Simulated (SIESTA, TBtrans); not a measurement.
# 7 layers of LiF(001) between Fe(100) leads (relaxed at zero bias, lead layers held): electron transport, part 2 of 5

A study of how the conductance of 7 layers of LiF(001) between Fe(100) leads (relaxed at zero bias, lead layers held) changes with the level of theory. The current runs along the third cell vector; the first and last atoms are layers of the leads.

SIESTA 5.4.2 and TBtrans 5.4.2; PBE, numerical atomic orbitals (DZP), PseudoDojo norm-conserving files converted to PSML; other levels are named step by step (the session's first sound run).

So far. Step 2 (Relaxing the channel): The path lists 3 of the run's 4 geometries; the energy of the last one is missing from the table. From the first geometry to the last the energy changes by -0.0702 eV.

**3. Bulk run of the lead**

This step: PBE, numerical atomic orbitals (DZP), PseudoDojo norm-conserving files converted to PSML; periodic bulk run (SIESTA 5.4.2).

System of this step: principal layer of the lead. The cell holds 6 atoms: 6 Fe. Cell: a = 2.830 Å, b = 2.830 Å, c = 8.490 Å, α = 90.0°, β = 90.0°, γ = 90.0°. The structure's axis is c.

The half-infinite leads enter through self-energies, which come from the Hamiltonian of one bulk principal layer. This run also gives the lead's Fermi level, to which the junction is matched.

The input, ELEC.fdf:

```
SystemLabel ELEC
NumberOfAtoms 6
NumberOfSpecies 3
%block ChemicalSpeciesLabel
  1 26 Fe
  2 9 F
  3 3 Li
%endblock ChemicalSpeciesLabel
LatticeConstant 1.0 Ang
%block LatticeVectors
  2.830000 0.000000 0.000000
  0.000000 2.830000 0.000000
  0.000000 0.000000 8.490000
%endblock LatticeVectors
AtomicCoordinatesFormat Ang
%block AtomicCoordinatesAndAtomicSpecies
  0.000000 0.000000 0.707500 1
  1.415000 1.415000 2.122500 1
  0.000000 0.000000 3.537500 1
  1.415000 1.415000 4.952500 1
  0.000000 0.000000 6.367500 1
  1.415000 1.415000 7.782500 1
%endblock AtomicCoordinatesAndAtomicSpecies
%block DM.InitSpin
  1 2.50
  2 2.50
  3 2.50
  4 2.50
  5 2.50
  6 2.50
%endblock DM.InitSpin
XC.Functional GGA
XC.Authors PBE
PAO.BasisSize DZP
PAO.EnergyShift 0.01 Ry
PAO.SplitNorm 0.15
Mesh.Cutoff 300 Ry
ElectronicTemperature 300 K
Spin polarized
MaxSCFIterations 200
SCF.MustConverge true
SCF.DM.Tolerance 0.0001
SCF.H.Tolerance 0.001 eV
SCF.Mixer.Method Pulay
SCF.Mixer.Weight 0.05
SCF.Mixer.History 10
WriteMullikenPop 1
PAO.Polarization.NonPerturbative true
%block kgrid.MonkhorstPack
  10 0 0 0.0
  0 10 0 0.0
  0 0 12 0.0
%endblock kgrid.MonkhorstPack
Diag.ParallelOverK true
TS.HS.Save true
TS.DE.Save true
```

Command:

```bash
> OMP_NUM_THREADS=1 mpirun -n 4 siesta ELEC.fdf > periodic.lead.out
```

Output:

```text
[set-up: chosen lines alone; mixer, timer, moment and ruler lines and repeats of a warning are left out throughout]
                           *  WELCOME TO SIESTA  *
reinit: Reading from file ELEC.fdf
reinit: System Label: ELEC
Semicore shell(s) with  8 electrons included in the valence for Fe
Semicore shell(s) with  2 electrons included in the valence for Li
%block PAO.Basis                 # Define Basis set
# WARNING: This information might be incomplete!
Fe                    5                    # Species label, number of l-shells
 n=3   0   1                         # n, l, Nzeta
   2.379
   1.000
 n=4   0   2                         # n, l, Nzeta
   6.575      4.796
   1.000      1.000
 n=3   1   1                         # n, l, Nzeta
   2.635
   1.000
 n=4   1   1                         # n, l, Nzeta
   6.575
   1.000
 n=3   2   2                         # n, l, Nzeta
   4.098      2.575
   1.000      1.000
F                     3                    # Species label, number of l-shells
 n=2   0   2                         # n, l, Nzeta
   3.215      2.050
   1.000      1.000
 n=2   1   2                         # n, l, Nzeta
   3.929      2.489
   1.000      1.000
 n=3   2   1                         # n, l, Nzeta
   3.929
   1.000
Li                    3                    # Species label, number of l-shells
 n=1   0   1                         # n, l, Nzeta
   2.447
   1.000
 n=2   0   2                         # n, l, Nzeta
   8.986      6.783
   1.000      1.000
 n=2   1   1                         # n, l, Nzeta
   8.986
   1.000
%endblock PAO.Basis
siesta: System type = bulk
initatomlists: Number of atoms, orbitals, and projectors:      6   114   108
redata: Spin configuration                          = collinear
redata: Mesh Cutoff                                 =   300.0000 Ry
redata: Max. number of SCF Iter                     =      200
Total number of electrons:    96.000000
siesta: k-grid: Number of k-points = 660
Attempting to read DM from file... Failed...
InitMesh: MESH = 30 x 30 x 90 = 81000
InitMesh: Mesh cutoff (required, used) =   300.000   310.579 Ry
[...]
iscf     Eharris(eV)        E_KS(eV)     FreeEng(eV)     dDmax    Ef(eV) dHmax(eV)
   scf:    1   -20381.368298   -20440.048893   -20440.059982  0.475369 -2.209516 11.373366
   scf:    2   -20449.030951   -20444.652220   -20444.663832  0.043651 -2.574338  9.788418
   scf:    3   -20460.742463   -20457.815958   -20457.829180  0.236741 -4.831752  0.725207
   scf:    4   -20457.658562   -20457.832666   -20457.846517  0.024425 -4.557237  0.845384
   scf:    5   -20458.079377   -20457.949096   -20457.963092  0.040020 -4.646375  0.310153
   scf:    6   -20457.978146   -20457.968395   -20457.982692  0.007377 -4.706254  0.057477
   scf:    7   -20457.971244   -20457.969821   -20457.984120  0.006964 -4.715805  0.030368
   scf:    8   -20457.968798   -20457.969661   -20457.984009  0.001794 -4.732223  0.047892
   scf:    9   -20457.970149   -20457.970004   -20457.984333  0.000801 -4.723089  0.004261
   scf:   10   -20457.970005   -20457.970004   -20457.984333  0.000055 -4.722985  0.003938
   scf:   11   -20457.969986   -20457.969996   -20457.984327  0.000164 -4.723678  0.007898
   scf:   12   -20457.970039   -20457.970021   -20457.984336  0.000212 -4.721644  0.001586
   scf:   13   -20457.970009   -20457.970016   -20457.984332  0.000209 -4.723428  0.004459
   scf:   14   -20457.970027   -20457.970022   -20457.984336  0.000182 -4.722310  0.000345
   scf:   15   -20457.970022   -20457.970022   -20457.984336  0.000004 -4.722329  0.000366
SCF Convergence by DM+H criterion
max |DM_out - DM_in|         :     0.0000037470
max |H_out - H_in|      (eV) :     0.0003657904
SCF cycle converged after 15 iterations
[...]
siesta: E_KS(eV) =           -20457.9700
[...]
Max    0.000000    constrained
[...]
siesta: Final energy (eV):
siesta:  Band Struct. =   -3498.850355
siesta:       Kinetic =    9405.909845
siesta:       Hartree =    4999.232672
siesta:         Edftu =       0.000000
siesta:       Eso     =       0.000000
siesta:    Ext. field =       0.000000
siesta:         Exch. =   -2746.903527
siesta:         Corr. =    -157.600973
siesta:     Bulk bias =       0.000000
siesta:   Exch.-corr. =   -2904.504501
siesta:  Ion-electron =  -19987.066088
siesta:       Ion-ion =  -11971.541950
siesta:       Ekinion =       0.000000
siesta: D3 dispersion =       0.000000
siesta:         Total =  -20457.970022
siesta:         Fermi =      -4.722329
[...]
WARNING: BASIS_ENTHALPY and BASIS_HARRIS_ENTHALPY files are deprecated. They will be removed in future releases.
[...]
Mulliken Atomic Populations:
Atom #   charge [q] valence [e]      Sz [e]  Species
     1     0.000000   16.000000    2.231032  Fe
     2    -0.000000   16.000000    2.231032  Fe
     3     0.000000   16.000000    2.231032  Fe
     4    -0.000000   16.000000    2.231032  Fe
     5     0.000000   16.000000    2.231032  Fe
     6    -0.000000   16.000000    2.231032  Fe
-------------------------------------------
 Total     0.000000               13.386195
[...]
Job completed
Job completed
```

Wall time 56 s (4 MPI ranks of Arm Neoverse V2, shared host); peak memory 0.77 GiB.

Numbers from this step:

```yaml
free_energy: -20457.9843 eV
fermi_energy: -4.722 eV
orbitals: 114
largest_coupling_past_the_next_principal_layer: 0 eV
```

Mulliken moment by atom:

```csv
atom,Mulliken moment (μB)
Fe1,2.23
Fe2,2.23
Fe3,2.23
Fe4,2.23
Fe5,2.23
Fe6,2.23
```

SIESTA lists orbital radii in bohr. The longest on the lead's atoms, 6.58 bohr, is 3.48 Å, so two such orbitals overlap up to 6.96 Å; the nearest atoms of layers two apart are 10.11 Å apart. The projectors of the pseudopotentials let the Hamiltonian reach a little farther than the overlap.

The open system couples each principal layer to its neighbours alone. The stored Hamiltonian has no element past the next layer.

(Part 2 of 5 ends here.)

[Logs are printed without paths, hosts, clocks, repeated set-up lines and the standing remarks that a program may print on its own settings, such as how far it seeks lower states.]

[Hosts, paths, dates, database ids (printed as entryN), source tags and the programs' standing remarks are cut or masked in the printed files.]

[The hand estimate by Mott's formula is printed only where it lies within 25 % of the full integral.]
